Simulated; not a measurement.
# Stack of Al2S2 under honeycomb GeS, upper layer turned by 180° in a perpendicular field, part 3 of 4

Wanted: the out-of-plane response of the stack of Al2S2 under honeycomb GeS, upper layer turned by 180°. A positive field points along +c.

Plane-wave DFT, PBE-D3(BJ), built-in PAW (the session's first sound run).

So far. Step 7 (Atoms held, field 0.2 V/Å): The dipole is 0.162 e·Å, 0.120 e·Å from its value without field, and the gap 1.780 eV. Step 8 (Single point, field 0.3 V/Å): The dipole is 0.221 e·Å, 0.179 e·Å from its value without field, and the gap 1.693 eV.

## Step 9: Response, atoms held

This step: plane-wave DFT, PBE-D3(BJ), built-in PAW; response to a field along the normal, atoms held.

The dipoles give the slope, and the difference of two potentials shows where the field is screened.

This step gave:

```yaml
equivalent_conductor_thickness_p_eps_0ae: 10.10 Å
distance_between_the_outer_atoms: 9.209 Å
```

Dipole of the cell against applied field:

| applied field (V/Å) | dipole of the cell (e·Å) |
| --- | --- |
| -0.050 | 0.0119 |
| 0.000 | 0.0419 |
| 0.050 | 0.0718 |
| 0.100 | 0.102 |
| 0.200 | 0.162 |
| 0.300 | 0.221 |

Local field over the applied field, running mean. From the potentials at -0.05 and 0.05 V/Å; running mean over 2.5 Å. Table of local field over applied field by z:

| z (Å) | local field over applied field |
| --- | --- |
| 4.5 | 0.999 |
| 5.0 | 0.997 |
| 5.5 | 0.991 |
| 6.0 | 0.972 |
| 6.5 | 0.926 |
| 7.0 | 0.825 |
| 7.5 | 0.668 |
| 8.0 | 0.490 |
| 8.5 | 0.316 |
| 9.0 | 0.188 |
| 9.5 | 0.129 |
| 10.0 | 0.114 |
| 10.5 | 0.118 |
| 11.0 | 0.144 |
| 11.5 | 0.154 |
| 12.0 | 0.126 |
| 12.5 | 0.109 |
| 13.0 | 0.113 |
| 13.5 | 0.138 |
| 14.0 | 0.207 |
| 14.5 | 0.303 |
| 15.0 | 0.369 |
| 15.5 | 0.378 |
| 16.0 | 0.326 |
| 16.5 | 0.224 |
| 17.0 | 0.120 |
| 17.5 | 0.0629 |
| 18.0 | 0.0713 |
| 18.5 | 0.159 |
| 19.0 | 0.304 |
| 19.5 | 0.474 |
| 20.0 | 0.646 |
| 20.5 | 0.801 |
| 21.0 | 0.906 |
| 21.5 | 0.960 |
| 22.0 | 0.984 |
| 22.5 | 0.994 |
| 23.0 | 0.998 |

Electrons, planar mean, per unit field. The induced electron density by z:

| z (Å) | induced electron density (e/Å³ per V/Å) |
| --- | --- |
| 4.5 | 3.9e-6 |
| 5.0 | 1.3e-5 |
| 5.5 | 4.0e-5 |
| 6.0 | 1.2e-4 |
| 6.5 | 3.6e-4 |
| 7.0 | 9.7e-4 |
| 7.5 | 0.00228 |
| 8.0 | 0.00367 |
| 8.5 | 0.00240 |
| 9.0 | 7.1e-4 |
| 9.5 | -6.5e-5 |
| 10.0 | -0.00158 |
| 10.5 | 6.2e-5 |
| 11.0 | 0.00117 |
| 11.5 | -4.3e-4 |
| 12.0 | -0.00100 |
| 12.5 | 0.00104 |
| 13.0 | 0.00104 |
| 13.5 | -5.2e-4 |
| 14.0 | -0.00111 |
| 14.5 | -0.00284 |
| 15.0 | -0.00171 |
| 15.5 | 9.4e-4 |
| 16.0 | 0.00278 |
| 16.5 | 0.00184 |
| 17.0 | 9.2e-4 |
| 17.5 | -1.0e-4 |
| 18.0 | -5.4e-4 |
| 18.5 | -4.9e-4 |
| 19.0 | -0.00240 |
| 19.5 | -0.00332 |
| 20.0 | -0.00225 |
| 20.5 | -0.00112 |
| 21.0 | -4.9e-4 |
| 21.5 | -2.0e-4 |
| 22.0 | -7.8e-5 |
| 22.5 | -2.9e-5 |
| 23.0 | -1.0e-5 |

The smaller of the gaps on the path and on the k-mesh, counted as 0 under 0.03 eV. Gap against applied field:

| applied field (V/Å) | gap (eV) |
| --- | --- |
| -0.050 | 1.92 |
| 0.000 | 1.91 |
| 0.050 | 1.88 |
| 0.100 | 1.85 |
| 0.200 | 1.78 |
| 0.300 | 1.69 |

By hand: between -0.05 and 0.05 V/Å the dipole changes by 0.05992 e·Å, a slope of 0.5992 e·Å²/V. A perfect conductor of thickness t has p = ε₀AEt, so t = 180.95 × 0.5992 / 10.737 = 10.10 Å (e/ε₀ = 180.95 V·Å, A in Å²).

The induced dipole is that of a conductor 10.10 Å thick.

## Step 10: Same geometry, cutoff 420 eV, functional LDA

This step: plane-wave DFT, LDA, built-in PAW.

The geometry is kept and the functional is LDA; other changes against the main runs: SCF threshold 1.0e-10 → 1.0e-09 eV, k-mesh 18×18×1 → 6×6×1 and no dispersion term, which doesn't act on the electrons.

input.yaml

```yaml
crystal:
  lattice:
    - [3.5210192079, 0.0, 0.0]
    - [-1.7605096039, 3.0492920812, 0.0]
    - [0.0, 0.0, 27.2088996152]
  atoms:
    - { symbol: S, position: [0.3333333333, 0.6666666667, 0.3307741264] }
    - { symbol: Al, position: [0.0, 0.0, 0.3707717569] }
    - { symbol: Al, position: [0.0, 0.0, 0.4655268202] }
    - { symbol: S, position: [0.3333333333, 0.6666666667, 0.5054108002] }
    - { symbol: S, position: [0.6666666667, 0.3333333333, 0.619863543] }
    - { symbol: Ge, position: [0.0, 0.0, 0.6692258736] }
kpoints:
  mp_grid: { grid: [6, 6, 1] }
hamiltonian:
  xc: lda
scf:
  occupations: { method: fermi_dirac, width: 0.05 }
  convergence: { dr2_threshold: 1.0e-09 }
efield:
  axis: 3
  dipole_correction: true
  ramp_position: 0.97
  ramp_width: 0.06
  amplitude: 0.1
output:
  write_potential: true
  write_density: true
  volumetric_format: npy
```

Launch:

```bash
dft run input.yaml --threads 4 --pin off --max-ram 6144MiB --backend cpu --events-out ev --progress --plain --runs-dir out
```

Numbers of over 12 decimals in the logs are rounded to 6 here.

The program printed:

```text
[...]
Crystal: 6 atoms, lattice volume = 292.132 Å³
Basis set: ecut = 420 eV, 5653 PW (Γ)
Bands: 25, of which v1, the nominal top of the filled ones, is band 19 counted from 1 (18 counted from 0)
Symmetry: 6 space group operations
[...]
k-points: 7 of 36 (time reversal used)
[...]
SCF iter   1: F=—  HF=-7854.681415 eV  |F-HF|=—  |Δ(HF+E_count)|=         —  Δρ=2.61e-2  dr2=2.94e0  ethr=3.10e-3  p=0.069 e·Å  D=4.28e-2 V/Å  ΔV_dip=-1.16 eV  dr2_dipole=4.44e-2  V_vac-E_F(+/−)=6.77/5.46 eV  ⟨swp⟩=8.9  Hψ=1023  notcnv=0
[...]
SCF iter  13: F=-7853.773726 eV  HF=-7853.773726 eV  |F-HF|=6.85e-10  |Δ(HF+E_count)|=   5.65e-9  Δρ=3.94e-7  dr2=8.18e-10  ethr=2.63e-12  p=0.102 e·Å  D=6.29e-2 V/Å  ΔV_dip=-1.71 eV  dr2_dipole=3.68e-11  V_vac-E_F(+/−)=5.34/4.57 eV  ⟨swp⟩=9.3  Hψ=650  notcnv=0
SCF 1 converged in 13 iterations: F = -7853.773726 eV  dr2 = 8.18e-10
[...]
SCF converged after 13 iterations
Free energy (F): -7853.773726 eV
[...]
Internal energy: -7853.773726 eV  (E = F + TS)
E sigma→0 (E₀):  -7853.773726 eV
Entropy (-TS):   -0.000000 eV (-0.000 meV/atom)
Fermi energy:    -0.207074 eV
Dipole field:    D = 0.062923 V/Å  (p = 0.101584 e·Å, saw-weighted, corrected)
Work function:   not extracted (applied field tilts the vacuum); planar V_es + V_field profile in the machine report
[...]
--- Band table (eV; the first three rows and the last of 7) ---
  k-point 0: bands = [... 15 lower, -2.0869, -1.9352, -1.9352, -1.1414, 1.2740, 2.3630, 3.0319, 3.4949, ... 2 higher]
  k-point 1: bands = [... 15 lower, -2.6548, -2.3517, -1.7312, -1.1067, 1.7216, 2.9513, 3.1468, 3.3644, ... 2 higher]
  k-point 2: bands = [... 15 lower, -3.2018, -2.9977, -1.7997, -1.4312, 0.8777, 1.3097, 2.5619, 3.0064, ... 2 higher]
  k-point 6: bands = [... 15 lower, -3.6288, -3.0508, -2.2542, -1.9598, 0.6935, 1.1772, 3.0491, 3.1852, ... 2 higher]
```

Run time: 2.3 s. Hardware: 4 threads of Arm Neoverse V1, shared host; peak memory 0.49 GiB.

Numbers from this step:

```yaml
dipole_along_the_normal: 0.1016 e·Å
```

The dipole is 0.102 e·Å.

## Step 11: Same geometry, cutoff 420 eV, functional LDA (run 2)

The same run in the opposite field.

Changes to input.yaml since step 10:

```diff
@@ -24,3 +24,3 @@
   ramp_width: 0.06
-  amplitude: 0.1
+  amplitude: -0.1
 output:
```

The program printed:

```text
[...]
Crystal: 6 atoms, lattice volume = 292.132 Å³
Basis set: ecut = 420 eV, 5653 PW (Γ)
Bands: 25, of which v1, the nominal top of the filled ones, is band 19 counted from 1 (18 counted from 0)
Symmetry: 6 space group operations
[...]
k-points: 7 of 36 (time reversal used)
[...]
k-point 0: bands = [... 15 lower, -2.1423, -2.1000, -2.1000, -1.1780, 1.0822, 2.4461, 3.1058, 3.3227, ... 2 higher]
  k-point 1: bands = [... 15 lower, -2.5618, -2.5034, -1.8063, -1.1306, 1.5338, 3.0141, 3.1050, 3.3012, ... 2 higher]
  k-point 2: bands = [... 15 lower, -3.1436, -3.0834, -1.9225, -1.4052, 0.7248, 1.3607, 2.6355, 2.8626, ... 2 higher]
  k-point 6: bands = [... 15 lower, -3.5585, -2.9700, -2.4160, -1.9021, 0.7673, 1.0035, 3.0224, 3.1207, ... 2 higher]
[key lines of the parts left out:]
SCF converged after 14 iterations
Free energy (F): -7853.765482 eV
Fermi energy:    -0.213964 eV
Dipole field:    D = -0.011904 V/Å  (p = -0.019218 e·Å, saw-weighted, corrected)
```

Wall time 2.3 s (4 threads); peak memory 0.49 GiB.

The dipole is -0.0192 e·Å.

## Step 12: Response at this level

This step: plane-wave DFT, LDA, built-in PAW; response to a field along the normal, atoms held.

The two signs of the field give the slope at this level.

This step gave:

| Quantity | Value |
| --- | --- |
| equivalent conductor thickness p/(ε₀AE) | 10.18 Å |

The induced dipole is that of a conductor 10.18 Å thick.

## Step 13: Same geometry, cutoff 420 eV, functional PBE

This step: plane-wave DFT, PBE, built-in PAW.

The geometry is kept and the functional is PBE; other changes against the main runs: SCF threshold 1.0e-10 → 1.0e-09 eV, k-mesh 18×18×1 → 6×6×1 and no dispersion term, which doesn't act on the electrons.

Changes to input.yaml since step 11:

```diff
@@ -15,3 +15,3 @@
 hamiltonian:
-  xc: lda
+  xc: pbe
 scf:
@@ -24,3 +24,3 @@
   ramp_width: 0.06
-  amplitude: -0.1
+  amplitude: 0.1
 output:
```

The program printed:

```text
[...]
Crystal: 6 atoms, lattice volume = 292.132 Å³
Basis set: ecut = 420 eV, 5653 PW (Γ)
Bands: 25, of which v1, the nominal top of the filled ones, is band 19 counted from 1 (18 counted from 0)
Symmetry: 6 space group operations
[...]
k-points: 7 of 36 (time reversal used)
[...]
k-point 0: bands = [... 15 lower, -1.8388, -1.7578, -1.7578, -0.9436, 1.6407, 2.7549, 3.4150, 3.7892, ... 2 higher]
  k-point 1: bands = [... 15 lower, -2.4608, -2.1673, -1.5081, -0.9156, 2.0480, 3.2712, 3.5019, 3.6841, ... 2 higher]
  k-point 2: bands = [... 15 lower, -3.0006, -2.8057, -1.5788, -1.2357, 1.2091, 1.6046, 2.9247, 3.3368, ... 2 higher]
  k-point 6: bands = [... 15 lower, -3.4278, -2.8562, -2.0122, -1.7494, 0.9455, 1.4796, 3.3051, 3.5106, ... 2 higher]
[key lines of the parts left out:]
SCF converged after 13 iterations
Free energy (F): -8080.052455 eV
Fermi energy:    0.022713 eV
Dipole field:    D = 0.063191 V/Å  (p = 0.102016 e·Å, saw-weighted, corrected)
```

It took 2.3 s on 4 threads; peak memory 0.51 GiB.

The dipole is 0.102 e·Å.

## Step 14: Same geometry, cutoff 420 eV, functional PBE (run 2)

The same run in the opposite field.

Changes to input.yaml since step 13:

```diff
@@ -24,3 +24,3 @@
   ramp_width: 0.06
-  amplitude: 0.1
+  amplitude: -0.1
 output:
```

The program printed:

```text
[...]
Crystal: 6 atoms, lattice volume = 292.132 Å³
Basis set: ecut = 420 eV, 5653 PW (Γ)
Bands: 25, of which v1, the nominal top of the filled ones, is band 19 counted from 1 (18 counted from 0)
Symmetry: 6 space group operations
[...]
k-points: 7 of 36 (time reversal used)
[...]
k-point 0: bands = [... 15 lower, -1.9305, -1.9305, -1.8973, -0.9823, 1.4382, 2.8447, 3.4928, 3.6085, ... 2 higher]
  k-point 1: bands = [... 15 lower, -2.3605, -2.3229, -1.5861, -0.9412, 1.8503, 3.3314, 3.4191, 3.6542, ... 2 higher]
  k-point 2: bands = [... 15 lower, -2.9479, -2.8792, -1.7074, -1.2085, 1.0498, 1.6570, 3.0019, 3.1801, ... 2 higher]
  k-point 6: bands = [... 15 lower, -3.3538, -2.7711, -2.1819, -1.6884, 1.0237, 1.2967, 3.3372, 3.3811, ... 2 higher]
[key lines of the parts left out:]
SCF converged after 13 iterations
Free energy (F): -8080.044035 eV
Fermi energy:    0.032534 eV
Dipole field:    D = -0.011086 V/Å  (p = -0.017897 e·Å, saw-weighted, corrected)
```

The job ended after 2.4 s (4 threads; peak memory 0.51 GiB).

The dipole is -0.0179 e·Å.

## Step 15: Response at this level

This step: plane-wave DFT, PBE, built-in PAW; response to a field along the normal, atoms held.

The induced dipole is that of a conductor 10.10 Å thick.

## Step 16: Same geometry, cutoff 500 eV, functional r2SCAN

This step: plane-wave DFT, r2SCAN, built-in PAW.

The geometry is kept and the functional is r2SCAN; other changes against the main runs: SCF threshold 1.0e-10 → 1.0e-09 eV, cutoff 420 → 500, k-mesh 18×18×1 → 6×6×1 and no dispersion term, which doesn't act on the electrons.

Changes to input.yaml since step 14:

```diff
@@ -15,3 +15,3 @@
 hamiltonian:
-  xc: pbe
+  xc: r2scan
 scf:
@@ -24,3 +24,3 @@
   ramp_width: 0.06
-  amplitude: -0.1
+  amplitude: 0.1
 output:
```

The program printed:

```text
[...]
Crystal: 6 atoms, lattice volume = 292.132 Å³
Basis set: ecut = 500 eV, 7383 PW (Γ), exchange–correlation on 108×108×800 points (64 copies of the dense FFT grid, shifted against one another)
Bands: 25, of which v1, the nominal top of the filled ones, is band 19 counted from 1 (18 counted from 0)
Symmetry: 6 space group operations
[...]
k-point 0: bands = [... 15 lower, -2.0729, -2.0614, -2.0614, -1.1594, 1.8831, 3.2021, 3.8442, 3.8517, ... 2 higher]
  k-point 1: bands = [... 15 lower, -2.7944, -2.4864, -1.7488, -1.1416, 2.1849, 3.5004, 3.8159, 3.9766, ... 2 higher]
  k-point 2: bands = [... 15 lower, -3.3532, -3.1511, -1.8243, -1.4813, 1.3010, 1.7328, 3.2083, 3.5173, ... 2 higher]
  k-point 6: bands = [... 15 lower, -3.7714, -3.1963, -2.2728, -2.0180, 0.9946, 1.5272, 3.4497, 3.6873, ... 2 higher]
[key lines of the parts left out:]
SCF converged after 12 iterations
Free energy (F): -8105.560614 eV
Fermi energy:    -0.057402 eV
Dipole field:    D = 0.061286 V/Å  (p = 0.098941 e·Å, saw-weighted, corrected)
```

Wall time 6.2 s (4 threads); peak memory 0.98 GiB.

The dipole is 0.0989 e·Å.

## Step 17: Same geometry, cutoff 500 eV, functional r2SCAN (run 2)

The same run in the opposite field.

Changes to input.yaml since step 16:

```diff
@@ -24,3 +24,3 @@
   ramp_width: 0.06
-  amplitude: 0.1
+  amplitude: -0.1
 output:
```

The program printed:

```text
[...]
Crystal: 6 atoms, lattice volume = 292.132 Å³
Basis set: ecut = 500 eV, 7383 PW (Γ), exchange–correlation on 108×108×800 points (64 copies of the dense FFT grid, shifted against one another)
Bands: 25, of which v1, the nominal top of the filled ones, is band 19 counted from 1 (18 counted from 0)
Symmetry: 6 space group operations
[...]
k-point 0: bands = [... 15 lower, -2.2435, -2.2435, -2.1315, -1.2020, 1.6695, 3.2972, 3.6602, 3.6602, ... 2 higher]
  k-point 1: bands = [... 15 lower, -2.6873, -2.6502, -1.8270, -1.1711, 1.9785, 3.5546, 3.6556, 4.0386, ... 2 higher]
  k-point 2: bands = [... 15 lower, -3.2980, -3.2235, -1.9566, -1.4545, 1.1290, 1.7931, 3.2867, 3.3527, ... 2 higher]
  k-point 6: bands = [... 15 lower, -3.6921, -3.1049, -2.4525, -1.9517, 1.0796, 1.3337, 3.5019, 3.5324, ... 2 higher]
[key lines of the parts left out:]
SCF converged after 12 iterations
Free energy (F): -8105.552604 eV
Fermi energy:    -0.044712 eV
Dipole field:    D = -0.011725 V/Å  (p = -0.018929 e·Å, saw-weighted, corrected)
```

Run time: 6.1 s. Hardware: 4 threads; peak memory 0.98 GiB.

The dipole is -0.0189 e·Å.

## Step 18: Response at this level

This step: plane-wave DFT, r2SCAN, built-in PAW; response to a field along the normal, atoms held.

The induced dipole is that of a conductor 9.93 Å thick.

## Step 19: Same geometry, cutoff 420 eV, functional HSE06

This step: plane-wave DFT, HSE06, built-in PAW.

The geometry is kept and the functional is HSE06; other changes against the main runs: SCF threshold 1.0e-10 → 1.0e-09 eV, k-mesh 18×18×1 → 6×6×1 and no dispersion term, which doesn't act on the electrons.

Changes to input.yaml since step 17:

```diff
@@ -15,3 +15,3 @@
 hamiltonian:
-  xc: r2scan
+  xc: hse06
 scf:
@@ -24,3 +24,3 @@
   ramp_width: 0.06
-  amplitude: -0.1
+  amplitude: 0.1
 output:
```

The program printed:

```text
[...]
Crystal: 6 atoms, lattice volume = 292.132 Å³
Basis set: ecut = 420 eV, 5653 PW (Γ)
Bands: 25, of which v1, the nominal top of the filled ones, is band 19 counted from 1 (18 counted from 0)
Symmetry: 6 space group operations
[...]
k-points: 7 of 36 (time reversal used)
[...]
k-point 0: bands = [... 15 lower, -2.4443, -2.3851, -2.3851, -1.4913, 2.0009, 3.2072, 3.8972]
  k-point 1: bands = [... 15 lower, -3.1716, -2.8300, -2.0940, -1.4651, 2.3998, 3.6947, 3.9474]
  k-point 2: bands = [... 15 lower, -3.7628, -3.5332, -2.1536, -1.7991, 1.4495, 1.8684, 3.3489]
  k-point 6: bands = [... 15 lower, -4.2512, -3.6476, -2.5884, -2.3323, 1.1129, 1.7035, 3.6462]
  guard bands above this table: 3 of the run's 25 bands. The solve was not asked for them (output.publish_guard_bands: true or output.eigenvalues: true publishes all)
[key lines of the parts left out:]
Free energy (F): -8083.422071 eV
Fermi energy:    -0.166405 eV
Dipole field:    D = 0.064260 V/Å  (p = 0.103743 e·Å, saw-weighted, corrected)
```

It took 36 s on 4 threads; peak memory 3.7 GiB.

A gap read on the k-mesh alone can miss the band edges.

The dipole is 0.104 e·Å.

## Step 20: Same geometry, cutoff 420 eV, functional HSE06 (run 2)

The same run in the opposite field.

Changes to input.yaml since step 19:

```diff
@@ -24,3 +24,3 @@
   ramp_width: 0.06
-  amplitude: 0.1
+  amplitude: -0.1
 output:
```

The program printed:

```text
[...]
Crystal: 6 atoms, lattice volume = 292.132 Å³
Basis set: ecut = 420 eV, 5653 PW (Γ)
Bands: 25, of which v1, the nominal top of the filled ones, is band 19 counted from 1 (18 counted from 0)
Symmetry: 6 space group operations
[...]
k-points: 7 of 36 (time reversal used)
[...]
--- Band table (eV; the first three rows and the last of 7) ---
  k-point 0: bands = [... 15 lower, -2.5723, -2.5723, -2.5046, -1.5354, 1.7777, 3.3129, 3.8333]
  k-point 1: bands = [... 15 lower, -3.0581, -3.0039, -2.1739, -1.4966, 2.1824, 3.7193, 3.8266]
  k-point 2: bands = [... 15 lower, -3.6947, -3.6283, -2.2884, -1.7730, 1.2750, 1.9277, 3.4310]
  k-point 6: bands = [... 15 lower, -4.1691, -3.5538, -2.7716, -2.2654, 1.2000, 1.5039, 3.7080]
[...]
[key lines of the parts left out:]
Free energy (F): -8083.413069 eV
Fermi energy:    -0.147805 eV
Dipole field:    D = -0.008528 V/Å  (p = -0.013769 e·Å, saw-weighted, corrected)
```

It took 37 s on 4 threads; peak memory 3.7 GiB.

The dipole is -0.0138 e·Å.

## Step 21: Side by side

Times are for 4 threads of Arm Neoverse V1, shared host. The series side by side:

| no. | functional | field | dipole along the normal (e·Å) | time | memory (GiB) |
| --- | --- | --- | --- | --- | --- |
| 1 | lda | 0.1 V/Å | 0.1016 | 2.3 s | 0.49 |
| 2 | lda | -0.1 V/Å | -0.01922 | 2.3 s | 0.49 |
| 3 | pbe | 0.1 V/Å | 0.1020 | 2.3 s | 0.51 |
| 4 | pbe | -0.1 V/Å | -0.01790 | 2.4 s | 0.51 |
| 5 | r2scan | 0.1 V/Å | 0.09894 | 6.2 s | 0.98 |
| 6 | r2scan | -0.1 V/Å | -0.01893 | 6.1 s | 0.98 |
| 7 | hse06 | 0.1 V/Å | 0.1037 | 36 s | 3.7 |
| 8 | hse06 | -0.1 V/Å | -0.01377 | 37 s | 3.7 |

## Step 22: Response at this level

This step: plane-wave DFT, HSE06, built-in PAW; response to a field along the normal, atoms held.

The induced dipole is that of a conductor 9.90 Å thick.

(Continued in part 4 of 4.)

[Logs are printed without paths, hosts, clocks, repeated set-up lines and the standing remarks that a program may print on its own settings, such as how far it seeks lower states.]

[Hosts, paths, dates, database ids (printed as entryN), source tags and the programs' standing remarks are cut or masked in the printed files.]

[Maps of the electrostatic potential energy from the program leave out the sawtooth potential of an applied field or a dipole correction, so their vacuum need not be flat; planar profiles and work functions include it.]
